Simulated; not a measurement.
# RbLiPdC2 (built on the sites of a database entry of Rb2PdC2): phonon inputs changed, part 2 of 3

Wanted: the effect of changed and faulty phonon settings on RbLiPdC2 (built on the sites of a database entry of Rb2PdC2).

DFT RPBE, scalar-relativistic, plane waves, PAW.

So far. Step 2 (Linear response at the zone centre): Before it was imposed, the acoustic sum rule was missed by 3.7e-4 eV/Å² and the charge sum rule by 0.0038 e. Small misses are needed for a sound result but don't prove that mesh and cutoff are converged. The lowest optical mode is real, 23.4 cm⁻¹.

The structure was built from a prototype and need not be the compound's stable phase.

## (3) Phonons on a q mesh

Stability and thermal properties need the whole zone. Linear response on a 3×3×2 q mesh gives force constants as far as a supercell of that size would, and the tensors from the zone-centre run are typed in so that the long-range dipole term is interpolated apart.

input.yaml

```yaml
crystal:
  lattice:
    - [5.1190258016, -3.0861e-06, 0.0]
    - [-2.5595102282, 4.4332079299, 0.0]
    - [0.0, 0.0, 5.2840897053]
  atoms:
    - { symbol: Rb, position: [0.3333333333, 0.6666666667, 0.3590777964] }
    - { symbol: Li, position: [0.6666666667, 0.3333333333, 0.8474530493] }
    - { symbol: Pd, position: [0.0, 0.0, -0.0702866388] }
    - { symbol: C, position: [0.0, 0.0, 0.311581815] }
    - { symbol: C, position: [0.0, 0.0, 0.5521739781] }
kpoints:
  mp_grid: { grid: [6, 6, 4] }
hamiltonian:
  xc: rpbe
scf:
  occupations: { method: fixed }
output:
  eigenvalues: true
phonons:
  method: dfpt
  qmesh: [3, 3, 2]
  temperatures: { t_max: 1000, t_step: 50 }
  qpath:
    path:
      - [[0.0, 0.0, 0.0], [0.5, 0.0, 0.0], [0.33333333, 0.33333333, 0.0], [0.0, 0.0, 0.0], [0.0, 0.0, 0.5], [0.5, 0.0, 0.5], [0.33333333, 0.33333333, 0.5], [0.0, 0.0, 0.5]]
      - [[0.5, 0.0, 0.5], [0.5, 0.0, 0.0]]
      - [[0.33333333, 0.33333333, 0.5], [0.33333333, 0.33333333, 0.0]]
    npoints: 10
  non_analytic_term:
    high_frequency_dielectric_tensor: [[4.0094, 0.0, 0.0], [0.0, 4.0094, 0.0], [0.0, 0.0, 11.3449]]
    born_effective_charges:
      - { species: Rb, tensor: [[1.2302, 0.0, 0.0], [0.0, 1.2302, 0.0], [0.0, 0.0, 1.1252]] }
      - { species: Li, tensor: [[1.3978, 0.0, 0.0], [0.0, 1.3978, 0.0], [0.0, 0.0, 1.0397]] }
      - { species: Pd, tensor: [[-1.3063, 0.0, 0.0], [0.0, -1.3063, 0.0], [0.0, 0.0, -2.0137]] }
      - { species: C, tensor: [[-0.6561, 0.0, 0.0], [0.0, -0.6561, 0.0], [0.0, 0.0, 0.5158]] }
      - { species: C, tensor: [[-0.6655, 0.0, 0.0], [0.0, -0.6655, 0.0], [0.0, 0.0, -0.6669]] }
    source: "zone-centre run at this cell"
```

Started as:

```sh
$ dft run input.yaml --threads 8 --pin off --max-ram 14336MiB --backend cpu --events-out ev --progress --plain --runs-dir out
```

Numbers of over 12 decimals in the logs are rounded to 6 here.

The program printed:

```text
Warning: phonons: the dynamical matrix that this run interpolates holds no multipole term above the dipole-dipole one, and a site of this crystal is no centre of inversion, so its interpolated transverse optical and acoustic branches and sound speeds can stay off near Gamma, and the density of states and the thermodynamics with them. What a run solves at a wave vector of phonons.qpoints, Gamma apart, where the deck admits one, is free of this, and under fd what a larger phonons.supercell samples
[...]
Crystal: 5 atoms, lattice volume = 119.916 Å³
Basis set: ecut = 420 eV, 2375 PW (Γ), exchange–correlation on 72×72×72 points (8 copies of the dense FFT grid, shifted against one another)
Bands: 24, of which v1, the nominal top of the filled ones, is band 19 counted from 1 (18 counted from 0)
Symmetry: 6 space group operations
k-points: 24 of 144 (time reversal used)
[...]
SCF iter   1: F=—  HF=-10964.041205 eV  |F-HF|=—  |Δ(HF+E_count)|=         —  Δρ=4.98e-3  dr2=5.01e-2  ethr=1.77e-3  ⟨swp⟩=5.0  Hψ=2343  notcnv=0  defer=67
[...]
SCF iter  13: F=-10964.035324 eV  HF=-10964.035324 eV  |F-HF|=3.64e-12  |Δ(HF+E_count)|=  5.64e-11  Δρ=5.51e-8  dr2=6.11e-12  ethr=1.00e-12  ⟨swp⟩=11.7  Hψ=3919  notcnv=0
SCF 1 converged in 13 iterations: F = -10964.035324 eV  dr2 = 6.11e-12
[...]
NSCF: frozen V_eff on 24 k-points
[...]
DFPT response loops at q = (0, 0, 0) (fractional): preconditioner auto → Resta (q_TF=auto, 2.253 Å⁻¹)  ε∞=8.0 (no band partly filled); β = 1.00, the filter's whole step (`scf.mixing.beta` (0.50) is not read by the response loops at its default; to damp them type it under 1.00, their step now; it binds the ground state too); Broyden in place of MSR1
[...]
SCF converged after 13 iterations
Free energy (F): -10964.035324 eV
[...]
Internal energy: -10964.035324 eV  (E = F + TS)
E sigma→0 (E₀):  -10964.035324 eV
Fermi energy:    4.143292 eV
[...]
--- Band table (eV; the first three rows and the last of 24) ---
  k-point 0: bands = [... 15 lower, 2.1457, 2.2536, 2.7131, 2.7131, 8.2892, 9.1167, 9.4332, 9.4332, ... 1 higher]
  k-point 1: bands = [... 15 lower, 2.6826, 2.6826, 3.2380, 3.2380, 7.8104, 8.1159, 8.1159, 8.5787, ... 1 higher]
  k-point 2: bands = [... 15 lower, 2.6779, 2.6779, 4.0623, 4.0623, 7.0586, 7.0586, 7.4278, 8.1377, ... 1 higher]
  k-point 23: bands = [... 15 lower, 2.8212, 3.0374, 4.0348, 4.1143, 5.2232, 5.7159, 7.8563, 9.3780, ... 1 higher]
--- Phonons (Γ-DFPT): 10 representative perturbations + reference (Σ response iterations 38) ---
  ASR residual: 9.733e-5 → 0.000e0 eV/Å²; symmetrization residual: 1.813e-6 eV/Å²
  ASR residual per site (eV/Å²): 3.43e-5 3.87e-5 9.73e-5 3.17e-5 5.91e-5
[...]
--- Phonons (arbitrary-q DFPT): 6 irreducible q on the 3×3×2 mesh ---
  q = [0.0000, 0.0000, 0.0000] (star 1, of the zone-centre solve; hermiticity 4.63e-8, symmetrization 5.62e-9): -0.00 0.00 0.00 23.35 83.88 83.88 110.87 110.87 144.28 307.65 307.65 366.26 366.26 509.15 1818.02
  q = [0.0000, 0.0000, -0.5000] (star 1, 10 solved perturbations in 500 linear systems a pass and spin channel, the states on 76 of 144 k-point pairs; hermiticity 3.97e-5, symmetrization 1.55e-5): 29.02 29.02 57.74 63.01 63.01 87.21 87.21 170.45 208.87 208.87 222.94 464.75 464.75 565.66 1794.24
[...]
sum rule: each row above includes the acoustic sum rule's correction from the zone centre's row sums; it moved no ω² by more than (1.23 cm⁻¹)²
  mesh force constants: q→R imaginary residual 1.61e-16; ASR residual 9.733e-5 → 0.000e0 eV/Å²; symmetrization residual 4.263e-14 eV/Å²
  interpolated dispersion: 94 rows × 15 modes
  density of states and harmonic sums: on the 15×15×12 q-mesh, interpolated from the force constants of a 3×3×2 supercell (with the dipole–dipole term of supplied tensors)
  largest difference from the sums on the solved wave vectors: F 7.48e-2 eV, S 8.23e-5 and C_V 2.28e-5 eV/K
  zero-point energy: 0.276161 eV/cell   skipped modes (ω ≤ 0): 445, of them read as no rigid motion or as one in doubt: 442 (1.586e0 modes/cell left out, lowest -89.76 cm⁻¹)   left out of the sums: 1.06e-1 of the cell's modes: C_V's classical limit lies that fraction below 3 k_B per atom; for a crystal, a wire or a layer, F and S can be off by more, and a phonons.interpolated_qmesh denser along its periods is the remedy for the sampling
```

Elapsed: 2.8 min, on 8 threads of Intel Xeon Platinum 8488C (Sapphire Rapids), shared host; peak memory 1.4 GiB.

Numbers from this step:

```yaml
sum_rule_residual_before_enforcement: 9.73e-5 eV/Å²
lowest_frequency_on_the_path: -89.78 cm⁻¹
highest_frequency_on_the_path_or_at_a_solved_wavevector: 1819 cm⁻¹
lowest_mode_on_the_q_mesh_acoustic_modes_at_gamma_apart: -88.5 cm⁻¹
```

Frequencies (cm⁻¹) solved at each irreducible wavevector; negative means imaginary. Frequencies by wavevector, by row:

| q in reciprocal lattice units | star | mode 1 | mode 2 | mode 3 | mode 4 | mode 13 | mode 14 | mode 15 |
| --- | --- | --- | --- | --- | --- | --- | --- | --- |
| 0 0 0 | 1 | 0 | 0 | 0 | 23.4 | 366.3 | 509.1 | 1818 |
| 0 0 -0.5 | 1 | 29 | 29 | 57.7 | 63 | 464.8 | 565.7 | 1794 |
| 0 0.3333 0 | 6 | -67.1 | 11.3 | 31.5 | 70.8 | 367.4 | 508.1 | 1818 |
| 0 0.3333 -0.5 | 6 | -46.2 | -24.3 | 43.4 | 59.5 | 464.5 | 565.6 | 1789 |
| 0.3333 0.3333 0 | 2 | -78 | 10.1 | 42.2 | 48.8 | 367.1 | 507.5 | 1818 |
| 0.3333 0.3333 -0.5 | 2 | -88.5 | -79.9 | 64.1 | 77.5 | 464.2 | 565.6 | 1786 |

Symmetry leaves 6 wavevectors to solve. The lowest mode among them, the acoustic zeros apart, lies at q = (0.333, 0.333, -0.5) and is imaginary, 88.5i cm⁻¹, so the energy falls along it.

## (4) Test: Fermi-Dirac smearing 1 eV

The change under test: Fermi-Dirac smearing 1 eV. Smearing changes how the states near the Fermi level or the gap screen a displacement. Against the base run the input also has a 2×2×2 q mesh, no typed dielectric and Born tensors and a cap on SCF iterations.

input.yaml, the sections that differ from step 3:

```yaml
scf:
  occupations: { method: fermi_dirac, width: 1.0 }
  max_iter: 80
phonons:
  method: dfpt
  qmesh: [2, 2, 2]
  temperatures: { t_max: 1000, t_step: 50 }
  qpath:
    path:
      - [[0.0, 0.0, 0.0], [0.5, 0.0, 0.0], [0.33333333, 0.33333333, 0.0], [0.0, 0.0, 0.0], [0.0, 0.0, 0.5], [0.5, 0.0, 0.5], [0.33333333, 0.33333333, 0.5], [0.0, 0.0, 0.5]]
      - [[0.5, 0.0, 0.5], [0.5, 0.0, 0.0]]
      - [[0.33333333, 0.33333333, 0.5], [0.33333333, 0.33333333, 0.0]]
    npoints: 10
# crystal, kpoints, hamiltonian, output: as in step 3
```

The program printed:

```text
[...]
band count auto-derived: 41 (N_el = 38.0; filled up to band 19; 24 by the electrons, moments and atoms)
[...]
Crystal: 5 atoms, lattice volume = 119.916 Å³
Basis set: ecut = 420 eV, 2375 PW (Γ), exchange–correlation on 72×72×72 points (8 copies of the dense FFT grid, shifted against one another)
Bands: 41, of which v1, the nominal top of the filled ones, is band 19 counted from 1 (18 counted from 0)
Symmetry: 6 space group operations
k-points: 24 of 144 (time reversal used)
[...]
SCF iter   1: F=—  HF=-10966.417154 eV  |F-HF|=—  |Δ(HF+E_count)|=         —  Δρ=2.10e-2  dr2=1.13e0  ethr=1.77e-3  ⟨swp⟩=8.2  Hψ=5222  notcnv=0
[...]
SCF iter  12: F=-10966.255888 eV  HF=-10966.255888 eV  |F-HF|=1.82e-12  |Δ(HF+E_count)|=  4.00e-11  Δρ=2.65e-8  dr2=1.28e-12  ethr=1.00e-12  ⟨swp⟩=7.7  Hψ=4375  notcnv=0
SCF 1 converged in 12 iterations: F = -10966.255888 eV  dr2 = 1.28e-12
[...]
iter 1 solved again at ethr=3.94e-7 eV; its pass at ethr=3.10e-3 eV (dr2=1.50e-4 eV) is discarded
SCF iter   1: F=—  HF=-10966.255883 eV  |F-HF|=—  |Δ(HF+E_count)|=         —  Δρ=9.04e-7  dr2=7.21e-10  ethr=3.94e-7  ⟨swp⟩=3.7  Hψ=7868  notcnv=0
eigensolver tolerance schedule: the retry pair's looser diagonalisation over-reported the residual by 207852.17 of it (diagonalisation noise at an unbounded share of the residual, at the tolerance the schedule requests for it); recorded, not acted on — ethr = c·dr2/N_el stays at c = 1.0e-1
[...]
SCF iter   2: F=—  HF=-10966.255888 eV  |F-HF|=—  |Δ(HF+E_count)|=   4.65e-6  Δρ=1.18e-6  dr2=1.38e-9  ethr=1.90e-12  ⟨swp⟩=6.0  Hψ=3580  notcnv=0
[...]
SCF iter   6: F=-10966.255888 eV  HF=-10966.255888 eV  |F-HF|=5.46e-12  |Δ(HF+E_count)|=  6.55e-11  Δρ=5.22e-8  dr2=2.34e-12  ethr=1.00e-12  ⟨swp⟩=4.6  Hψ=2994  notcnv=0
SCF 2 converged in 6 iterations: F = -10966.255888 eV  dr2 = 2.34e-12
Bands: 24, of which v1, the nominal top of the filled ones, is band 19 counted from 1 (18 counted from 0)
k-points: 47 of 144 (irreducible under 2 space group operations, time reversal used)
[...]
SCF iter  14: F=-10964.035324 eV  HF=-10964.035324 eV  |F-HF|=2.55e-11  |Δ(HF+E_count)|=  5.09e-11  Δρ=1.11e-7  dr2=2.70e-11  ethr=1.00e-12  ⟨swp⟩=8.0  Hψ=4975  notcnv=0
SCF 3 converged in 14 iterations: F = -10964.035324 eV  dr2 = 2.70e-11
[...]
k-points: 320 of 1152 (irreducible under 2 space group operations, time reversal used)
[...]
SCF iter   9: F=-10964.048810 eV  HF=-10964.048810 eV  |F-HF|=1.93e-10  |Δ(HF+E_count)|=   2.71e-9  Δρ=1.54e-7  dr2=6.33e-11  ethr=1.00e-12  ⟨swp⟩=8.1  Hψ=35018  notcnv=0
SCF 4 converged in 9 iterations: F = -10964.048810 eV  dr2 = 6.33e-11
[...]
WARN: field response: the 12×12×8 k-mesh looks too coarse for the field response at k = (0.0000, -0.5000, -0.5000), direct gap 0.946 eV: take ε∞, Z* and everything formed from them as unconverged in the mesh. The response there varies over an interband length of 3.42 Å as this mesh's differences read it, which a coarse mesh reads short; the mesh's real-space period, 42.3 Å, is under 14 times that, 47.9 Å: inside a basis, on 14×14×12 points, no mesh in reach settles the response, and the basis was left for a k-mesh; the unit cell's calculation goes to no denser one, since its bounds end there (phonons.dielectric has them); [rest of the remark cut]
[...]
SCF converged after 12 iterations
Free energy (F): -10966.255888 eV
[...]
Internal energy: -10960.456820 eV  (E = F + TS)
E sigma→0 (E₀):  -10963.356354 eV
Entropy (-TS):   -5.799067 eV (-1159.813 meV/atom)
Fermi energy:    4.759424 eV
[...]
--- Band table (eV; the first three rows and the last of 24) ---
  k-point 0: bands = [... 15 lower, 1.5086, 1.8260, 1.8260, 1.8297, 7.8651, 8.8382, 9.2520, 9.2520, ... 18 higher]
  k-point 1: bands = [... 15 lower, 1.7864, 1.9154, 2.5561, 2.5561, 7.5226, 7.7687, 7.7687, 8.1453, ... 18 higher]
  k-point 2: bands = [... 15 lower, 1.7818, 1.9156, 3.3175, 3.3175, 6.7566, 6.7566, 7.1868, 7.6504, ... 18 higher]
  k-point 23: bands = [... 15 lower, 1.8901, 2.4212, 3.2787, 3.3907, 5.0009, 5.5080, 7.6335, 9.0062, ... 18 higher]
[...]
ASR residual: 1.975e-3 → 0.000e0 eV/Å²; symmetrization residual: 4.245e-6 eV/Å²
  ASR residual per site (eV/Å²): 1.97e-3 3.97e-4 1.35e-3 1.07e-3 6.61e-4
[...]
Unit cell's response to a homogeneous field, on a k mesh of 12×12×8: 2 representative field directions (Σ response iterations 25)
  ε∞ (high-frequency dielectric tensor):
        4.007140     0.000000     0.000000
        0.000000     4.007140     0.000000
        0.000000     0.000000    11.093201
  ε⁰ (static dielectric tensor): not given — the deck does not say what the cell's rigid motions are, and on a molecule in a box or a wire the rigid rotations would enter the sum over the modes at Γ. For a crystal or a slab, whose only rigid motions are the translations, set phonons.rigid_motions: translations.
  Born effective charges Z* (e; rows j = field, columns β = displacement):
    site 0:
         1.23010    0.00000    0.00000
         0.00000    1.23010    0.00000
         0.00000    0.00000    1.12442
    site 1:
         1.39733    0.00000    0.00000
         0.00000    1.39733    0.00000
         0.00000    0.00000    1.03930
    site 2:
        -1.30444   -0.00000   -0.00000
        -0.00000   -1.30444   -0.00000
        -0.00000   -0.00000   -2.01211
    site 3:
        -0.65683   -0.00000   -0.00000
         0.00000   -0.65683   -0.00000
        -0.00000   -0.00000    0.51377
    site 4:
        -0.66616   -0.00000   -0.00000
         0.00000   -0.66616   -0.00000
        -0.00000   -0.00000   -0.66537
  Z* charge neutrality: 4.682e-5 e pre-enforcement
  k-mesh period / interband length: 42.3 Å / 3.42 Å = 12.36 at k = (0.0000, -0.5000, -0.5000), direct gap 0.946 eV — UNDER 14: by this measure the k-mesh is too coarse for the response
  optical modes at Γ without the LO–TO term, one row a degenerate level:
      ω (cm⁻¹)  modes    IR ((D/Å)²/amu)
         37.27      1             2.1487
         98.25      2             0.1620
        129.93      2            16.5948
        142.86      1             2.5991
        245.15      2             0.5851
        306.06      2             0.5566
        518.70      1             0.0918
       1759.18      1             1.3275
  optical modes at Γ + LO–TO along q̂ = [1.0000, 0.0000, 0.0000]:
      ω (cm⁻¹)  modes    IR ((D/Å)²/amu)
         37.27      1             2.1487
         98.25      1             0.0810
         98.54      1             0.0021
        129.93      1             8.2974
        142.86      1             2.5991
        221.89      1             4.7889
        245.15      1             0.2926
        254.78      1             3.0620
        306.06      1             0.2783
        310.11      1             1.0963
        518.70      1             0.0918
       1759.18      1             1.3275
  optical modes at Γ + LO–TO along q̂ = [0.0000, 1.0000, 0.0000]:
      ω (cm⁻¹)  modes    IR ((D/Å)²/amu)
         37.27      1             2.1487
         98.25      1             0.0810
[...]
306.06      1             0.2783
        310.11      1             1.0963
        518.70      1             0.0918
       1759.18      1             1.3275
  optical modes at Γ + LO–TO along q̂ = [0.0000, 0.0000, 1.0000]:
      ω (cm⁻¹)  modes    IR ((D/Å)²/amu)
         64.26      1             1.3143
         98.25      2             0.1620
        129.93      2            16.5948
        158.97      1             3.4212
        245.15      2             0.5851
        306.06      2             0.5566
        518.84      1             0.0973
       1759.79      1             1.3343
--- Phonons (arbitrary-q DFPT): 4 irreducible q on the 2×2×2 mesh ---
[...]
interpolated dispersion: 94 rows × 15 modes
[...]
```

Run time: 3.5 min. Hardware: 8 threads; peak memory 3.4 GiB; 26 min of CPU time.

The run finished. A setting was moved off its sound value on purpose, so it serves as a test and not as the result.

The fault put into the input: a smearing of electronvolts.

[end of part 2 of 3]

[Logs are printed without paths, hosts, clocks, repeated set-up lines and the standing remarks that a program may print on its own settings, such as how far it seeks lower states.]

[Hosts, paths, dates, database ids (printed as entryN), source tags and the programs' standing remarks are cut or masked in the printed files.]
